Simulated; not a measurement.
# 1T-GeSe2 monolayer in a perpendicular field

Aim: how the 1T-GeSe2 monolayer screens a field along its normal, and what the field does to its bands. A positive field points along +c.

Program: an electronic-structure code. Level of theory: plane-wave DFT, PBE-D3(BJ), built-in PAW. Results are calculated unless marked as measured.

## 1. The starting structure

The cell holds 3 atoms: 2 Se and 1 Ge. Cell: a = 3.289 Å, b = 3.289 Å, c = 36.196 Å, α = 90.0°, β = 90.0°, γ = 120.0°. Vacuum lies along c.

## 2. Relaxation

The starting cell is a guess, so the in-plane lattice and the atoms are relaxed first, with the slab cut off from its images along the normal.

Contents of input.yaml:

```yaml
crystal:
  lattice:
    - [3.28874, 0.0, 0.0]
    - [-1.64437, 2.8481323864, 0.0]
    - [0.0, 0.0, 36.1959427854]
  atoms:
    - { symbol: Se, position: [0.6666666667, 0.3333333333, 0.4641404176] }
    - { symbol: Ge, position: [0.0, 0.0, 0.5] }
    - { symbol: Se, position: [0.3333333333, 0.6666666667, 0.5358595824] }
  periodic: [true, true, false]
kpoints:
  mp_grid: { grid: [12, 12, 1] }
hamiltonian:
  xc: pbe
  dispersion: d3bj
scf:
  occupations: { method: fermi_dirac, width: 0.05 }
  convergence: { dr2_threshold: 1.0e-09 }
relax:
  f_tol: 0.004
  max_steps: 90
  cell: {}
output:
  write_potential: true
  write_density: true
  volumetric_format: npy
```

Command:

```console
$ dft run input.yaml --threads 2 --pin off --max-ram 3072MiB --backend cpu --events-out ev --progress --plain --runs-dir out
```

Numbers of over 12 decimals in the logs are rounded to 6 here.

What it wrote:

```text
Warning: relax.cell: scf.convergence.dr2_threshold = 1e-9 eV is looser than the 1.89086227033e-10 eV advised for a relaxation that steers and ends on the stress (1e-10 eV for each atom of the cell: 3, times the square of relax.cell.stress_2d_tol = 0.05 N/m over 12.6 Å (the atoms' height at the walk's start and 5 Å past either face), 3.970e-2 GPa, over a crystal's default 0.05). What an SCF threshold leaves in a stress goes as its square root, and in the free energy as the threshold itself, and one threshold admits the most on a small cell: [figures from the program's tests cut] Set scf.convergence.dr2_threshold to 1.89086227033e-10 eV or tighter. [rest of the remark cut]
Engine: dft, x86_64-unknown-linux-gnu
Pseudopotentials: kind: paw
Pseudopotential: Se, paw, valence charge 16, recommended cutoff 420 eV (normal), Se.paw
Pseudopotential: Ge, paw, valence charge 14, recommended cutoff 420 eV (normal), Ge.paw
Functional definition: PBE
  parameter kappa = 0.804
  parameter beta = 0.066725
  exchange = pbe_x(kappa = kappa, mu = beta*pi^2/3)
  correlation = pbe_c(beta = beta)
Crystal: 3 atoms, lattice volume = 339.039 Å³
Basis set: ecut = 420 eV, 6757 PW (Γ), exchange–correlation on 48×48×486 points (8 copies of the dense FFT grid, shifted against one another)
Bands: 28, of which v1, the nominal top of the filled ones, is band 23 counted from 1 (22 counted from 0)
Symmetry: 12 space group operations
Space group: P-3m1 (ITA 164), of the structure as read, at distance tolerance 7.0e-5 Å
k-points: 19 of 144
Non-local potential: Se, projectors of the file, l = 0: 2, l = 1: 2, l = 2: 3, l = 3: 1
Non-local potential: Ge, projectors of the file, l = 0: 2, l = 1: 2, l = 2: 3, l = 3: 1
PAW form: soft (Blöchl's): semilocal exchange-correlation on the pseudo side does not see the compensation charge
PAW one-centre angular grid: Se, 590 points (default); XC on 64 Gauss nodes
PAW one-centre angular grid: Ge, 590 points (default); XC on 64 Gauss nodes
Initial density: superposition of atomic densities (neutral atoms: chi_scale 0, normalization atom), corrected by the library's trained network
Initial wavefunctions: pseudopotential atomic-orbital guess
Functional: x = pbe(κ = 0.804, μ = 0.219515), c = pbe(β = 0.066725)
SCF iter   1: F=—  HF=-15232.172254 eV  |F-HF|=—  |Δ(HF+E_count)|=         —  Δρ=1.28e-3  dr2=1.61e-2  ethr=1.77e-3  ⟨swp⟩=14.8  Hψ=3929  notcnv=0
preconditioner: auto → LDOS  [insulator: Δε(μ)=0.226 eV  Ē_g=11.761 eV  σ=0.050 eV  W_gap=0.54  n_scr=22 (ndim 8)  ℏωp=8.1 eV  f_vac=0.820  D(μ)=0.61/eV (n_scr^D=6)  ε∞_Penn≈1.5  β→1.0]
SCF iter   2: F=—  HF=-15232.180315 eV  |F-HF|=—  |Δ(HF+E_count)|=   8.06e-3  Δρ=1.30e-3  dr2=2.72e-2  ethr=3.50e-5  ⟨swp⟩=4.7  Hψ=1653  notcnv=0  defer=14
SCF iter   3: F=—  HF=-15232.173555 eV  |F-HF|=—  |Δ(HF+E_count)|=   6.76e-3  Δρ=2.57e-4  dr2=5.36e-4  ethr=3.50e-5  ⟨swp⟩=4.2  Hψ=1166  notcnv=0  defer=14
SCF iter   4: F=—  HF=-15232.173420 eV  |F-HF|=—  |Δ(HF+E_count)|=   1.35e-4  Δρ=3.32e-5  dr2=5.05e-6  ethr=1.17e-6  ⟨swp⟩=3.9  Hψ=1218  notcnv=0  defer=14
SCF iter   5: F=—  HF=-15232.173405 eV  |F-HF|=—  |Δ(HF+E_count)|=   1.51e-5  Δρ=1.15e-5  dr2=4.12e-7  ethr=1.10e-8  ⟨swp⟩=3.5  Hψ=1230  notcnv=0  defer=14
SCF iter   6: F=—  HF=-15232.173431 eV  |F-HF|=—  |Δ(HF+E_count)|=   2.63e-5  Δρ=3.33e-6  dr2=3.21e-8  ethr=8.96e-10  ⟨swp⟩=3.4  Hψ=1212  notcnv=0  defer=13
SCF iter   7: F=—  HF=-15232.173431 eV  |F-HF|=—  |Δ(HF+E_count)|=   3.98e-8  Δρ=9.54e-7  dr2=2.55e-9  ethr=6.97e-11  ⟨swp⟩=3.7  Hψ=1279  notcnv=0  defer=13
SCF iter   8: F=-15232.173431 eV  HF=-15232.173431 eV  |F-HF|=2.07e-9  |Δ(HF+E_count)|=   9.73e-9  Δρ=3.01e-7  dr2=2.17e-10  ethr=2.17e-12  ⟨swp⟩=12.1  Hψ=3973  notcnv=0
SCF 1 converged in 8 iterations: F = -15232.173431 eV  dr2 = 2.17e-10
  greatest PAW one-centre occupation: 1.000 electrons in one spin orbital (limit 2), on the Se atom at site 2 (counted from 0), in its partial waves of l = 2
relax step   1: F+E_penalty+E_count = -15232.17343086 eV  Δ(F+E_penalty+E_count) = +0.000e0 eV  max|allowed force component| = 5.568e0 eV/Å  Δτ_max = 0.0000 Å  P = +24.330 N/m  Ω = 339.039 Å³  fix = [c, alpha, beta]  reactions: c +0.000 N/m  (8 SCF iters, accepted)
Crystal: 3 atoms, lattice volume = 346.920 Å³
Basis set: ecut = 420 eV, 6901 PW (Γ), exchange–correlation on 48×48×486 points (8 copies of the dense FFT grid, shifted against one another)
Initial density: handed on by an earlier stage of this run
Initial wavefunctions: those handed on with the density
iter 1 solved again at ethr=1.69e-4 eV; its pass at ethr=3.10e-3 eV (dr2=7.78e-2 eV) is discarded
SCF iter   1: F=—  HF=-15233.735915 eV  |F-HF|=—  |Δ(HF+E_count)|=         —  Δρ=5.33e-3  dr2=7.88e-2  ethr=1.69e-4  ⟨swp⟩=2.9  Hψ=3621  notcnv=0
preconditioner: auto → LDOS  [metal: Δε(μ)=0.085 eV  Ē_g=10.908 eV  σ=0.050 eV  W_gap=0.38  n_scr=22 (ndim 8)  ℏωp=8.0 eV  f_vac=0.809  D(μ)=1.03/eV (n_scr^D=8)  β→1.0]
SCF iter   2: F=—  HF=-15233.723948 eV  |F-HF|=—  |Δ(HF+E_count)|=   1.20e-2  Δρ=1.58e-3  dr2=8.04e-3  ethr=1.69e-4  ⟨swp⟩=3.6  Hψ=1316  notcnv=0
SCF iter   3: F=—  HF=-15233.720071 eV  |F-HF|=—  |Δ(HF+E_count)|=   3.88e-3  Δρ=3.51e-4  dr2=4.24e-4  ethr=1.75e-5  ⟨swp⟩=3.1  Hψ=1264  notcnv=0  defer=1
SCF iter   4: F=—  HF=-15233.719667 eV  |F-HF|=—  |Δ(HF+E_count)|=   4.04e-4  Δρ=7.73e-5  dr2=2.28e-5  ethr=9.21e-7  ⟨swp⟩=3.1  Hψ=1227  notcnv=0  defer=1
SCF iter   5: F=—  HF=-15233.719679 eV  |F-HF|=—  |Δ(HF+E_count)|=   1.22e-5  Δρ=2.63e-5  dr2=4.79e-6  ethr=4.95e-8  ⟨swp⟩=3.1  Hψ=1184  notcnv=0  defer=1
SCF iter   6: F=—  HF=-15233.719682 eV  |F-HF|=—  |Δ(HF+E_count)|=   3.10e-6  Δρ=9.04e-6  dr2=4.04e-7  ethr=1.04e-8  ⟨swp⟩=3.5  Hψ=1121  notcnv=0  defer=1
SCF iter   7: F=—  HF=-15233.719704 eV  |F-HF|=—  |Δ(HF+E_count)|=   2.13e-5  Δρ=3.37e-6  dr2=3.29e-8  ethr=8.78e-10  ⟨swp⟩=3.4  Hψ=886  notcnv=0  defer=1
SCF iter   8: F=—  HF=-15233.719704 eV  |F-HF|=—  |Δ(HF+E_count)|=   6.24e-8  Δρ=9.04e-7  dr2=1.89e-9  ethr=7.15e-11  ⟨swp⟩=3.7  Hψ=1284  notcnv=0  defer=1
SCF iter   9: F=-15233.719704 eV  HF=-15233.719704 eV  |F-HF|=9.13e-10  |Δ(HF+E_count)|=   7.01e-9  Δρ=1.43e-7  dr2=4.13e-11  ethr=2.17e-12  ⟨swp⟩=10.7  Hψ=3545  notcnv=0
SCF 2 converged in 9 iterations: F = -15233.719704 eV  dr2 = 4.13e-11
relax step   2: F+E_penalty+E_count = -15233.71970367 eV  Δ(F+E_penalty+E_count) = -1.546e0 eV  max|allowed force component| = 1.406e0 eV/Å  Δτ_max = 0.1953 Å  P = +12.406 N/m  Ω = 346.920 Å³  energy of the carried Pulay correction = -2.793e-4 eV  fix = [c, alpha, beta]  reactions: c +0.000 N/m  (9 SCF iters, accepted)
[...]
SCF iter   7: F=—  HF=-15234.187979 eV  |F-HF|=—  |Δ(HF+E_count)|=   2.23e-7  Δρ=9.92e-7  dr2=3.22e-9  ethr=1.42e-10  ⟨swp⟩=2.9  Hψ=1053  notcnv=0  defer=1
SCF iter   8: F=-15234.187979 eV  HF=-15234.187979 eV  |F-HF|=2.49e-9  |Δ(HF+E_count)|=   1.55e-8  Δρ=3.13e-7  dr2=4.10e-10  ethr=2.17e-12  ⟨swp⟩=11.2  Hψ=3893  notcnv=0
SCF 3 converged in 8 iterations: F = -15234.187979 eV  dr2 = 4.10e-10
relax step   3: F+E_penalty+E_count = -15234.18797884 eV  Δ(F+E_penalty+E_count) = -4.683e-1 eV  max|allowed force component| = 6.140e-1 eV/Å  Δτ_max = 0.0028 Å  P = +3.984 N/m  Ω = 381.157 Å³  energy of the carried Pulay correction = -1.422e-3 eV  fix = [c, alpha, beta]  reactions: c +0.000 N/m  (8 SCF iters, accepted)
[...]
relax step   4: F+E_penalty+E_count = -15234.26709583 eV  Δ(F+E_penalty+E_count) = -7.912e-2 eV  max|allowed force component| = 1.513e-1 eV/Å  Δτ_max = 0.0175 Å  P = +0.910 N/m  Ω = 397.311 Å³  energy of the carried Pulay correction = -1.924e-3 eV  fix = [c, alpha, beta]  reactions: c +0.000 N/m  (8 SCF iters, accepted)
[...]
relax step   5: F+E_penalty+E_count = -15234.27221185 eV  Δ(F+E_penalty+E_count) = -5.116e-3 eV  max|allowed force component| = 1.976e-2 eV/Å  Δτ_max = 0.0062 Å  P = +0.098 N/m  Ω = 402.209 Å³  energy of the carried Pulay correction = -2.072e-3 eV  fix = [c, alpha, beta]  reactions: c +0.000 N/m  (7 SCF iters, accepted)
[...]
relax step   6: F+E_penalty+E_count = -15234.27226015 eV  Δ(F+E_penalty+E_count) = -4.830e-5 eV  max|allowed force component| = 9.113e-3 eV/Å  Δτ_max = 0.0023 Å  P = +0.013 N/m  Ω = 402.572 Å³  energy of the carried Pulay correction = -2.083e-3 eV  fix = [c, alpha, beta]  reactions: c +0.000 N/m  (5 SCF iters, accepted)
[...]
relax step   7: F+E_penalty+E_count = -15234.27226772 eV  Δ(F+E_penalty+E_count) = -7.572e-6 eV  max|allowed force component| = 7.947e-4 eV/Å  Δτ_max = 0.0010 Å  P = +0.006 N/m  Ω = 402.725 Å³  energy of the carried Pulay correction = -2.088e-3 eV  fix = [c, alpha, beta]  reactions: c +0.000 N/m  (5 SCF iters, accepted)
[...]
relax step   8: F+E_penalty+E_count = -15234.27604020 eV  Δ(F+E_penalty+E_count) = -3.772e-3 eV  max|allowed force component| = 2.122e-3 eV/Å  Δτ_max = 0.0000 Å  P = +0.087 N/m  Ω = 402.725 Å³  fix = [c, alpha, beta]  reactions: c +0.000 N/m  stress off target by 8.69e-2 N/m on what of the cell is left free  SCF on the basis re-selected at this cell (its energy is not comparable with the rows above)  (7 SCF iters)
[...]
relax step   9: F+E_penalty+E_count = -15234.27608482 eV  Δ(F+E_penalty+E_count) = -4.462e-5 eV  max|allowed force component| = 2.456e-4 eV/Å  Δτ_max = 0.0010 Å  P = +0.010 N/m  Ω = 403.407 Å³  energy of the carried Pulay correction = -1.442e-5 eV  fix = [c, alpha, beta]  reactions: c +0.000 N/m  (5 SCF iters, accepted)
iter 1 solved again at ethr=8.99e-7 eV; its pass at ethr=3.10e-3 eV (dr2=4.13e-4 eV) is discarded
SCF iter   1: F=—  HF=-15234.273953 eV  |F-HF|=—  |Δ(HF+E_count)|=         —  Δρ=6.16e-5  dr2=3.24e-7  ethr=8.99e-7  ⟨swp⟩=4.7  Hψ=4951  notcnv=0
eigensolver tolerance schedule: the retry pair's looser diagonalisation over-reported the residual by 1273.64 of it (diagonalisation noise at 0.59 of the residual, at the tolerance the schedule requests for it); recorded, not acted on — ethr = c·dr2/N_el stays at c = 1.0e-1
preconditioner: auto → LDOS  [metal: Δε(μ)=0.080 eV  Ē_g=10.034 eV  σ=0.050 eV  W_gap=0.38  n_scr=20 (ndim 8)  ℏωp=7.4 eV  f_vac=0.810  D(μ)=1.24/eV (n_scr^D=8)  β→1.0]
SCF iter   2: F=—  HF=-15234.276100 eV  |F-HF|=—  |Δ(HF+E_count)|=   2.15e-3  Δρ=2.07e-6  dr2=1.94e-8  ethr=7.05e-10  ⟨swp⟩=4.5  Hψ=1449  notcnv=0
SCF iter   3: F=—  HF=-15234.276100 eV  |F-HF|=—  |Δ(HF+E_count)|=   1.39e-7  Δρ=1.23e-6  dr2=9.37e-9  ethr=4.21e-11  ⟨swp⟩=3.6  Hψ=1154  notcnv=0
SCF iter   4: F=-15234.276101 eV  HF=-15234.276100 eV  |F-HF|=1.77e-7  |Δ(HF+E_count)|=   2.58e-7  Δρ=3.17e-7  dr2=2.79e-10  ethr=2.17e-12  ⟨swp⟩=15.1  Hψ=4425  notcnv=0
SCF 10 converged in 4 iterations: F = -15234.276101 eV  dr2 = 2.79e-10
relax step  10: F+E_penalty+E_count = -15234.27610052 eV  Δ(F+E_penalty+E_count) = -1.570e-5 eV  max|allowed force component| = 2.359e-4 eV/Å  Δτ_max = 0.0000 Å  P = +0.010 N/m  Ω = 403.407 Å³  fix = [c, alpha, beta]  reactions: c +0.000 N/m  stress off target by 9.96e-3 N/m on what of the cell is left free  SCF on the basis re-selected at this cell (its energy is not comparable with the rows above)  (4 SCF iters)
basis re-selected at this cell: Δ(F+E_penalty+E_count) = -1.570e-5 eV, ΔP = -0.000 N/m vs the last step (what re-selecting the basis moved, of the pressure what is left beyond the Pulay correction that the steps carried, after the strain that the cell walked since its last selection, with what the two solves' SCF thresholds leave and, on support functions, any second-order correction that the steps lacked; it is no m [...]
WARN: The input density's exchange-correlation potential varies sharply where the density is thin. Do not read a vacuum level from v_tot or v_xc, or from such a field of the output density. On a cell that repeats whose density bears no net charge and no dipole along the vacuum's axis use v_es (v_loc + v_h of the components); under efield.dipole_correction with no amplitude use v_es + v_field, which holds any external [...]
SCF converged after 4 iterations
Free energy (F): -15234.276101 eV
Harris-Foulkes:  -15234.276100 eV  (|F-HF|=1.77e-7)
Internal energy: -15234.266657 eV  (E = F + TS)
E sigma→0 (E₀):  -15234.271379 eV
Entropy (-TS):   -0.009443 eV (-3.148 meV/atom)
Fermi energy:    -5.511675 eV
--- Per-component energies (eV) ---
  E_band       = -1536.639921
  E_kinetic    = 347.849057
  E_local      = -135699.586284  (includes V_loc(G=0)·N_el)
  E_nonlocal   = -771.591447
  E_hartree    = 67362.085771
  E_xc         = -283.245097
  E_vxc        = -260.045637  (∫ρ·V_xc dr)
  E_paw        = -5843.947372  (= ΣΔE_a)
  E_vpaw       = 122.564630  (= ΣTr[D̂ρ^β])
  E_aug_tail   = -0.000872  (compensation charges beyond the density's cutoff)
  E_ewald      = 59654.932751
  E_disp       = -0.763163  (pairwise vdW)
  E_smearing   = -0.009443  (= −TS)
  E_closure    = 0.000000  (closes the sum)
  Σ components = -15234.276101   (vs F -15234.276101, Δ=0.00e0)
--- Forces (eV/Å), atoms counted from 1 ---
  atom   1  Se    -0.00000000    -0.00000000    -0.00023594
  atom   2  Ge     0.00000000     0.00000000     0.00000000
  atom   3  Se     0.00000000     0.00000000     0.00023594
  max |Σ_I F_I| component: 4.63e-18 eV/Å
--- 2D stress c σ (N/m, compression-positive) ---
        0.009963      -0.000000       0.000000
       -0.000000       0.009963      -0.000000
        0.000000      -0.000000       0.000000
  P = ½ c Tr σ = 0.0100 N/m
--- Band table (eV; the first three rows and the last of 19) ---
  k-point 0: bands = [... 19 lower, -6.1021, -6.1021, -5.6584, -5.6584, -4.2890, -2.2830, -1.4135, -1.4135, ... 1 higher]
  k-point 1: bands = [... 19 lower, -6.9870, -6.4331, -6.1240, -5.5433, -3.7683, -1.8992, -1.4204, -1.2366, ... 1 higher]
  k-point 2: bands = [... 19 lower, -7.2341, -6.9781, -6.9294, -5.5485, -3.6383, -1.8288, -0.8155, -0.5173, ... 1 higher]
  k-point 18: bands = [... 19 lower, -10.0017, -9.6853, -6.8317, -6.8317, -4.4357, -0.5081, -0.5081, 0.5592, ... 1 higher]
  the weakly bound empty levels are not read free of the cell's end (no_gap_told)
--- Relaxed structure (8 steps of the walk, 8 accepted, 2 SCFs on fresh bases) ---
  F+E_penalty+E_count = -15234.27610052 eV   max|allowed force component| = 2.359e-4 eV/Å   (the final SCF, on the basis selected at the relaxed cell)
  cell:  # Å, volume = 403.4073 Å³
    - [3.587374, 0, 0]
    - [-1.793687, 3.106757, 0]
    - [0, 0, 36.1959427854]
  atoms:
    - { symbol: Se, position: [0.666667, 0.333333, 0.458006] }
    - { symbol: Ge, position: [0, 0, 0.5] }
    - { symbol: Se, position: [0.333333, 0.666667, 0.541994] }
```

It took 38 s on 2 threads of AMD EPYC 7R43, shared host; peak memory 0.74 GiB.

Relaxation path:

```
step  energy less that of the first step (eV)  largest force component (eV/Å)  volume (Å³)
   1                                   0.0000                          5.5677       339.04
   2                                  -1.5463                          1.4063       346.92
   3                                  -2.0145                          0.6140       381.16
   4                                  -2.0937                          0.1513       397.31
   5                                  -2.0988                          0.0198       402.21
   6                                  -2.0988                          0.0091       402.57
   7                                  -2.0988                          0.0008       402.72
  8*                                  -2.1026                          0.0021       402.72
   9                                  -2.1027                          0.0002       403.41
 10*                                  -2.1027                          0.0002       403.41
```

Relaxation steps marked * repeat the geometry before them on a plane-wave basis chosen anew for their cell, so energy and pressure can jump there.

The run keeps the 12 symmetry operations that it works with, so distortions that break them were not tested.

```
cell as run  before  after  change
      a (Å)   3.289  3.587  +9.1 %
      b (Å)   3.289  3.587  +9.1 %
```

The atoms that moved most (Å, along periodic axes as changes of fractional coordinates times the final cell, across vacuum about the mean position):

```
atom     dx     dy      dz  length
 Se3  0.000  0.000   0.222   0.222
 Se1  0.000  0.000  -0.222   0.222
```

The relaxed structure:

```cif
data_structure
_symmetry_space_group_name_H-M 'P 1'
_symmetry_Int_Tables_number 1
_cell_length_a 3.5874
_cell_length_b 3.5874
_cell_length_c 36.1959
_cell_angle_alpha 90.000
_cell_angle_beta 90.000
_cell_angle_gamma 120.000
_cell_volume 403.41
loop_
_atom_site_label
_atom_site_type_symbol
_atom_site_fract_x
_atom_site_fract_y
_atom_site_fract_z
_atom_site_occupancy
Se1 Se 0.66667 0.33333 0.45801 1
Ge2 Ge 0.00000 0.00000 0.50000 1
Se3 Se 0.33333 0.66667 0.54199 1
```

Numbers from this step:

* energy at zero smearing: -15234.2714 eV

The lattice constant a goes from 3.289 to 3.587 Å.

(Continued in part 2 of 2.)

[Logs are printed without paths, hosts, clocks, repeated set-up lines and the standing remarks that a program may print on its own settings, such as how far it seeks lower states.]

[Hosts, paths, dates, database ids (printed as entryN), source tags and the programs' standing remarks are cut or masked in the printed files.]

[Maps of the electrostatic potential energy from the program leave out the sawtooth potential of an applied field or a dipole correction, so their vacuum need not be flat; planar profiles and work functions include it.]
